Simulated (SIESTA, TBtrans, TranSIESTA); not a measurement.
# Transport through 1,2-ethanediamine between two Li chains (relaxed at zero bias, lead layers held), part 4 of 4

Which level of theory is enough for the transmission of 1,2-ethanediamine between two Li chains (relaxed at zero bias, lead layers held)? The current runs along the third cell vector; the first and last atoms are layers of the leads.

SIESTA 5.4.2, TranSIESTA 5.4.2 and TBtrans 5.4.2; PBE, numerical atomic orbitals (DZP), PseudoDojo norm-conserving files converted to PSML; other levels are named step by step (the session's first sound run).

So far, transmission at the Fermi level: step 5 (transmission at zero bias) 0.0156; step 7 (case basis SZ) 0.0337; step 9 (case basis SZP) 0.0266; step 11 (case energy shift 0.02 Ry) 0.0176.

### Step 13. Transmission at zero bias, case functional LDA

This step: LDA, numerical atomic orbitals (DZP), PseudoDojo norm-conserving files converted to PSML; open system by non-equilibrium Green functions (TBtrans 5.4.2).

Input file TBT.fdf:

```
TS.Voltage 0 eV
%block TBT.k
  1 0 0 0.0
  0 1 0 0.0
  0 0 1 0.0
%endblock TBT.k
%block TBT.Contour.line
  from -2.0125 eV to 2.0125 eV
  delta 0.025 eV
  method mid-rule
%endblock TBT.Contour.line
TBT.T.Bulk true
TBT.DOS.Gf true
TBT.T.Eig 3
TBT.Elecs.Eta 0.0001 eV
TBT.DOS.A true
TBT.Current.Orb true
%include DEV.fdf
```

Started as:

```sh
> OMP_NUM_THREADS=1 mpirun -n 4 tbtrans TBT.fdf > lda.tbt0.out
```

The log of the run:

```text
[set-up: chosen lines alone; mixer, timer, moment and ruler lines and repeats of a warning are left out throughout]
                           *  WELCOME TO TBtrans  *
reinit: Reading from file TBT.fdf
reinit: System Label: DEV
tbt: Number of transport k-points = 1
tbt: Electronic temperature (reference)             =  300.0000 K
tbt: No applied bias
tbt:           >> Electrodes <<
tbt: >> Left
tbt:   Chemical shift                               =    0.000000 eV
tbt:   Electronic temperature                       =  300.000000 K
[...]
tbt:   Electronic temperature                       =  300.000000 K
tbt:   Electrode self-energy imaginary Eta          =  0.1000E-03 eV
ts:              >> TBtrans contour <<
 Left principal cell is perfect!
 Right principal cell is perfect!
Region (16): [A]-device
  [ 4 -- 19 ]
  [ 1 -- 3 ]
  [ 4 -- 5 ]
  [ 20 -- 22 ]
  [ 18 -- 19 ]
Region (3): [TRI] device region
tbt: [memory] sum of electrode and sparse: 730.148 kB
tbt: Estimated file size of DEV.TBT.nc: 7.917 MB
[...]
Currents (ensure entire Fermi function window):
Left -> Right, V [V] / I [A]:  0.00000     V /  0.00000     A
Left -> Right, V [V] / P [W]:  0.00000     V /  0.00000     W
```

Run time: 0.78 s. Hardware: 4 MPI ranks of Arm Neoverse V1, shared host; peak memory 0.24 GiB.

One spin; set to 0 where a lead has no channel. Table of transmission by energy, zero at the Fermi level:

energy (eV), transmission and a bar:
```
   -2.000      0.000 
   -1.900      0.000 
   -1.800      0.000 
   -1.700      0.000 
   -1.600      0.000 
   -1.500      0.000 
   -1.400      0.000 
   -1.300      0.000 
   -1.200      0.000 
   -1.100      0.000 
   -1.000      0.000 
   -0.900      0.000 
   -0.800      0.000 
   -0.725      0.101 ###
   -0.700      0.030 #
   -0.600      0.013 
   -0.500      0.013 
   -0.400      0.015 
   -0.300      0.017 #
   -0.200      0.019 #
   -0.100      0.021 #
    0.000      0.023 #
    0.100      0.024 #
    0.200      0.025 #
    0.300      0.026 #
    0.400      0.027 #
    0.500      0.028 #
    0.600      0.030 #
    0.700      0.032 #
    0.800      0.036 #
    0.900      0.042 #
    1.000      0.050 ##
    1.100      0.066 ##
    1.200      0.104 ###
    1.250      0.973 ##############################
    1.300      0.016 #
    1.350      0.748 #######################
    1.400      0.559 #################
    1.500      0.280 #########
    1.600      0.057 ##
    1.700      0.072 ##
    1.800      0.086 ###
    1.900      0.103 ###
    2.000      0.123 ####
```

The conductance is 0.0227 G0, 45 % over that of the case PBE, DZP. At the Fermi level one eigenchannel carries it, with T = 0.023. The thermopower is negative, since T(E) rises through the Fermi level.

### Step 14. The ladder of levels

This step: transmission of one junction over levels of basis, functional and code, with cost (SIESTA post-processed).

The levels are set side by side. They share one geometry, unless a row names other leads, so they differ by the settings that each row names.

Times from shared hosts. Ladder, by row:

```
               level  program  T at E_F, sum over listed spins  conductance (G0)  r.m.s. of T(E) from the first row  core-minutes, all zero-bias steps
            PBE, DZP  TBtrans                          0.01561           0.01558                                  0                                2.4
            basis SZ  TBtrans                          0.03367           0.03374                            0.09626                               1.84
           basis SZP  TBtrans                          0.02655            0.0265                             0.1144                                2.3
energy shift 0.02 Ry  TBtrans                           0.0176           0.01755                               0.12                               2.12
      functional LDA  TBtrans                          0.02271           0.02267                             0.1285                               1.25
```

1e-10 stands for smaller values and for energies where a level's lead has no channel. The transmission by energy, zero at the Fermi level:

| energy (eV) | PBE, DZP | basis SZ | basis SZP | energy shift 0.02 Ry | functional LDA |
| --- | --- | --- | --- | --- | --- |
| -2.000 | 1.0e-10 | 1.0e-10 | 1.0e-10 | 1.0e-10 | 1.0e-10 |
| -1.800 | 1.0e-10 | 1.0e-10 | 1.0e-10 | 1.0e-10 | 1.0e-10 |
| -1.600 | 1.0e-10 | 1.0e-10 | 1.0e-10 | 1.0e-10 | 1.0e-10 |
| -1.400 | 1.0e-10 | 1.0e-10 | 1.0e-10 | 1.0e-10 | 1.0e-10 |
| -1.200 | 1.0e-10 | 1.0e-10 | 1.0e-10 | 1.0e-10 | 1.0e-10 |
| -1.000 | 1.0e-10 | 0.00616 | 1.0e-10 | 1.0e-10 | 1.0e-10 |
| -0.800 | 1.0e-10 | 0.00648 | 1.0e-10 | 1.0e-10 | 1.0e-10 |
| -0.600 | 0.00970 | 0.00909 | 0.0143 | 0.00926 | 0.0134 |
| -0.400 | 0.0107 | 0.0142 | 0.0169 | 0.0107 | 0.0147 |
| -0.200 | 0.0135 | 0.0223 | 0.0223 | 0.0144 | 0.0191 |
| 0.000 | 0.0156 | 0.0337 | 0.0266 | 0.0176 | 0.0227 |
| 0.200 | 0.0168 | 0.0476 | 0.0292 | 0.0190 | 0.0249 |
| 0.400 | 0.0178 | 0.0628 | 0.0318 | 0.0193 | 0.0267 |
| 0.600 | 0.0195 | 0.0784 | 0.0367 | 0.0198 | 0.0296 |
| 0.800 | 0.0229 | 0.0947 | 0.0481 | 0.0213 | 0.0359 |
| 1.000 | 0.0305 | 0.113 | 0.0799 | 0.0246 | 0.0505 |
| 1.200 | 0.0520 | 0.133 | 0.288 | 0.0290 | 0.104 |
| 1.250 | 0.0719 | 0.139 | 0.805 | 0.0293 | 0.973 |
| 1.275 | 0.118 | 0.141 | 0.615 | 0.0291 | 0.0221 |
| 1.375 | 0.483 | 0.154 | 0.0396 | 0.0207 | 0.550 |
| 1.400 | 0.260 | 0.157 | 0.300 | 0.0104 | 0.559 |
| 1.500 | 0.572 | 0.170 | 0.973 | 1.0e-10 | 0.280 |
| 1.525 | 0.900 | 0.174 | 0.422 | 1.0e-10 | 0.0391 |
| 1.600 | 0.0538 | 0.185 | 0.0436 | 0.0178 | 0.0569 |
| 1.800 | 0.0701 | 0.217 | 0.0830 | 0.0151 | 0.0865 |
| 1.850 | 0.0773 | 0.225 | 0.0933 | 0.871 | 0.0943 |
| 2.000 | 0.103 | 0.251 | 0.130 | 0.0805 | 0.123 |

### Step 15. The junction at zero bias: temperature = 600 and shift = 0.03

This step: PBE, numerical atomic orbitals (DZP), PseudoDojo norm-conserving files converted to PSML; open system by non-equilibrium Green functions (TranSIESTA 5.4.2).

Changed here: temperature 600 K, energy shift 0.03 Ry. The electronic temperature smooths the filling and the contour's poles. The electrode was run again at this level first.

Input file DEV.fdf:

```
SystemLabel DEV
NumberOfAtoms 22
NumberOfSpecies 4
%block ChemicalSpeciesLabel
  1 3 Li
  2 7 N
  3 1 H
  4 6 C
%endblock ChemicalSpeciesLabel
LatticeConstant 1.0 Ang
%block LatticeVectors
  9.034941 0.000000 0.000000
  0.000000 9.000000 0.000000
  0.000000 0.000000 33.728760
%endblock LatticeVectors
AtomicCoordinatesFormat Ang
%block AtomicCoordinatesAndAtomicSpecies
  4.517471 4.500000 1.475000 1
  4.517471 4.500000 4.425000 1
  4.517471 4.500000 7.375000 1
  4.534815 4.500000 10.374398 1
  4.511142 4.499999 13.155654 1
  3.830320 4.499973 15.058333 2
  3.209572 5.333778 15.123533 3
  3.209597 3.666240 15.123535 3
  5.487923 5.397895 16.035429 3
  5.487929 3.602113 16.035439 3
  4.834972 4.500026 16.162182 4
  4.199973 4.500003 17.566577 4
  3.547030 5.397922 17.693326 3
  3.547011 3.602142 17.693325 3
  5.825361 3.666224 18.605222 3
  5.825358 5.333759 18.605235 3
  5.204630 4.500032 18.670429 2
  4.523799 4.500000 20.573105 1
  4.500127 4.500000 23.354361 1
  4.517471 4.500000 26.353760 1
  4.517471 4.500000 29.303760 1
  4.517471 4.500000 32.253760 1
%endblock AtomicCoordinatesAndAtomicSpecies
XC.Functional GGA
XC.Authors PBE
PAO.BasisSize DZP
PAO.EnergyShift 0.03 Ry
PAO.SplitNorm 0.15
Mesh.Cutoff 300 Ry
ElectronicTemperature 600 K
Spin non-polarized
MaxSCFIterations 200
SCF.MustConverge true
SCF.DM.Tolerance 0.002
SCF.H.Tolerance 0.03 eV
TS.SCF.DM.Tolerance 0.0001
TS.SCF.H.Tolerance 2.205e-04 Ry
SCF.Mixer.Method Pulay
SCF.Mixer.Weight 0.1
SCF.Mixer.History 10
WriteMullikenPop 1
PAO.Polarization.NonPerturbative true
%block kgrid.MonkhorstPack
  1 0 0 0.0
  0 1 0 0.0
  0 0 5 0.0
%endblock kgrid.MonkhorstPack
%block TS.Elecs
  Left
  Right
%endblock TS.Elecs
%block TS.Elec.Left
  HS ELEC.TSHS
  DM-init bulk
  chemical-potential Left
  semi-inf-direction -A3
  electrode-position 1
  bulk true
  Eta 0.0001 eV
  Out-of-core true
  tbt.Out-of-core false
%endblock TS.Elec.Left
%block TS.Elec.Right
  HS ELEC.TSHS
  DM-init bulk
  chemical-potential Right
  semi-inf-direction +A3
  electrode-position end -1
  bulk true
  Eta 0.0001 eV
  Out-of-core true
  tbt.Out-of-core false
%endblock TS.Elec.Right
%block TS.ChemPots
  Left
  Right
%endblock TS.ChemPots
%block TS.ChemPot.Left
  mu V/2
  contour.eq
    begin
      C-Left
      T-Left
    end
%endblock TS.ChemPot.Left
%block TS.Contour.C-Left
  part circle
  from -70.0 eV + V/2 to -10 kT + V/2
  points 40
  method g-legendre
%endblock TS.Contour.C-Left
%block TS.Contour.T-Left
  part tail
  from prev to inf
  points 10
  method g-fermi
%endblock TS.Contour.T-Left
%block TS.ChemPot.Right
  mu -V/2
  contour.eq
    begin
      C-Right
      T-Right
    end
%endblock TS.ChemPot.Right
%block TS.Contour.C-Right
  part circle
  from -70.0 eV - V/2 to -10 kT - V/2
  points 40
  method g-legendre
%endblock TS.Contour.C-Right
%block TS.Contour.T-Right
  part tail
  from prev to inf
  points 10
  method g-fermi
%endblock TS.Contour.T-Right
TS.Elecs.Neglect.Principal true
TS.Contours.Eq.Pole 2.5 eV
%block TS.Contours.nEq
  neq
%endblock TS.Contours.nEq
%block TS.Contour.nEq.neq
  part line
  from -|V|/2 - 5 kT to |V|/2 + 5 kT
  delta 0.02 eV
  method mid-rule
%endblock TS.Contour.nEq.neq
SaveElectrostaticPotential true
DM.UseSaveDM true
SolutionMethod transiesta
TS.Voltage 0 eV
TS.SCF.dQ.Converge false
TS.Contours.nEq.Eta 0.005 eV
```

Started as:

```sh
> OMP_NUM_THREADS=1 mpirun -n 4 siesta DEV.fdf > dzp.v0.scf0.out
```

The log of the run:

```text
[...]
initatomlists: Number of atoms, orbitals, and projectors:     22   152   152
siesta: k-grid: Number of k-points = 3
ts: Voltage                                         =    0.0000 Volts
Attempting to read DM, EDM from TSDE file... Failed...
Attempting to read DM from file... Failed...
InitMesh: MESH = 96 x 96 x 360 = 3317760
[...]
iscf     Eharris(eV)        E_KS(eV)     FreeEng(eV)     dDmax    Ef(eV) dHmax(eV)
[...]
ts-scf:    5    -3054.654677    -3054.644962    -3054.644962  0.003379 -3.006128  0.017103
[...]
ts-q:    37.552     8.579     0.371     8.579     0.371 -0.127E+00
ts-scf:    8    -3054.644986    -3054.646310    -3054.646310  0.000068 -3.006128  0.002181
[...]
SCF Convergence by DM+H criterion
max |DM_out - DM_in|         :     0.0000684243
max |H_out - H_in|      (eV) :     0.0021805803
     Q(TS) - Q(dev)          :    -0.1272529217
SCF cycle converged after 8 iterations
Total charge                  [Q]  :     55.87275
Excess charge                [dQ]  : -1.27253E-01
siesta:         Total =   -2960.914026
siesta:         Fermi =      -3.006128
dhscf: Vacuum level (max, mean) =   -0.070724   -0.819108 eV
Job completed
```

The job ended after 20 s (4 MPI ranks; peak memory 1.2 GiB).

The open region is not held to a fixed charge; it ends 0.13 electron under neutrality, which is much: levels can be shifted. The largest force on an atom between the electrode layers and over 3 Å from them is 0.34 eV/Å.

### Step 16. T(E) at 0 V: temperature = 600 and shift = 0.03

This step: PBE, numerical atomic orbitals (DZP), PseudoDojo norm-conserving files converted to PSML; open system by non-equilibrium Green functions (TBtrans 5.4.2).

TBT.fdf is that of step 13.

Started as:

```sh
> OMP_NUM_THREADS=1 mpirun -n 4 tbtrans TBT.fdf > dzp.v0.tbt0.out
```

The log of the run:

```text
[set-up: chosen lines alone; mixer, timer, moment and ruler lines and repeats of a warning are left out throughout]
                           *  WELCOME TO TBtrans  *
reinit: Reading from file TBT.fdf
reinit: System Label: DEV
tbt: Number of transport k-points = 1
tbt: Electronic temperature (reference)             =  600.0000 K
tbt: No applied bias
tbt:           >> Electrodes <<
tbt: >> Left
tbt:   Chemical shift                               =    0.000000 eV
tbt:   Electronic temperature                       =  600.000000 K
[...]
tbt:   Electronic temperature                       =  600.000000 K
tbt:   Electrode self-energy imaginary Eta          =  0.1000E-03 eV
ts:              >> TBtrans contour <<
 Left principal cell is perfect!
 Right principal cell is perfect!
Region (16): [A]-device
  [ 4 -- 19 ]
  [ 1 -- 3 ]
  [ 4 -- 5 ]
  [ 20 -- 22 ]
  [ 18 -- 19 ]
Region (4): [TRI] device region
tbt: [memory] sum of electrode and sparse: 630.234 kB
tbt: Estimated file size of DEV.TBT.nc: 7.233 MB
[...]
Currents (ensure entire Fermi function window):
Left -> Right, V [V] / I [A]:  0.00000     V /  0.00000     A
Left -> Right, V [V] / P [W]:  0.00000     V /  0.00000     W
```

The job ended after 0.76 s (4 MPI ranks; peak memory 0.24 GiB).

One spin; set to 0 where a lead has no channel. Transmission against energy, zero at the Fermi level:

energy (eV), transmission and a bar:
```
   -2.000     0.0000 
   -1.900     0.0000 
   -1.800     0.0000 
   -1.700     0.0000 
   -1.600     0.0000 
   -1.500     0.0000 
   -1.400     0.0000 
   -1.300     0.0000 
   -1.200     0.0000 
   -1.100     0.0000 
   -1.000     0.0000 
   -0.900     0.0000 
   -0.800     0.0000 
   -0.750     0.0525 ##############################
   -0.700     0.0138 ########
   -0.600     0.0087 #####
   -0.500     0.0087 #####
   -0.400     0.0099 ######
   -0.300     0.0116 #######
   -0.200     0.0135 ########
   -0.100     0.0153 #########
    0.000     0.0167 ##########
    0.100     0.0175 ##########
    0.200     0.0177 ##########
    0.300     0.0176 ##########
    0.400     0.0173 ##########
    0.500     0.0169 ##########
    0.600     0.0166 #########
    0.700     0.0163 #########
    0.800     0.0163 #########
    0.900     0.0163 #########
    1.000     0.0163 #########
    1.100     0.0159 #########
    1.200     0.0141 ########
    1.300     0.0086 #####
    1.400     0.0000 
    1.500     0.0000 
    1.600     0.0000 
    1.650     0.0280 ################
    1.700     0.0170 ##########
    1.800     0.0232 #############
    1.900     0.0186 ###########
    2.000     0.0108 ######
```

The conductance is 0.0164 G0, 5.4 % over that of the case PBE, DZP. At the Fermi level one eigenchannel carries it, with T = 0.017. The thermopower is negative, since T(E) rises through the Fermi level.

### Step 17. What came out

```yaml
conductance_pbe_dzp: 0.0156 G₀
conductance_basis_sz: 0.0337 G₀
conductance_basis_szp: 0.0265 G₀
conductance_energy_shift_0p02_ry: 0.0175 G₀
conductance_functional_lda: 0.0227 G₀
conductance_temperature_600_k_energy_shift_0p03_ry: 0.0164 G₀
largest_force_component_left_on_a_free_atom_in_the_relaxation_shown_at_its_settings: 0.0452 eV/Å
```

In words: The conductance is 0.0156 G0 by PBE, DZP and spans 0.0156 (PBE, DZP) to 0.0337 G0 (basis SZ) over the 5 levels of the ladder counted here; side tests aren't counted. So the choice decides the result. In the case PBE, DZP the junction passes 1.6 % of what the lead's channels allow, which is tunnelling. Among rungs that give a conductance the cost spans 1.2 to 2.4 core-minutes on shared hosts, where costs within about 30 % count as alike and the number of cycles enters too; no other level comes within 10 % of the conductance by PBE, DZP. The open region's charge is off by over 0.1 electron in 5 of the runs shown, so levels there can be shifted. Semilocal functionals misplace molecular levels, as a rule towards the Fermi level. The leads are evenly spaced chains of single atoms, an idealisation: real ones can dimerise or buckle, and some carry moments. Of the session's 20 records, 5 are not shown: repeated electrode runs and relaxations, cycles of the same form as earlier ones, some side tests of settings, or summaries that rest on unsound runs.

[Logs are printed without paths, hosts, clocks, repeated set-up lines and the standing remarks that a program may print on its own settings, such as how far it seeks lower states.]

[Hosts, paths, dates, database ids (printed as entryN), source tags and the programs' standing remarks are cut or masked in the printed files.]

[The hand estimate by Mott's formula is printed only where it lies within 25 % of the full integral.]
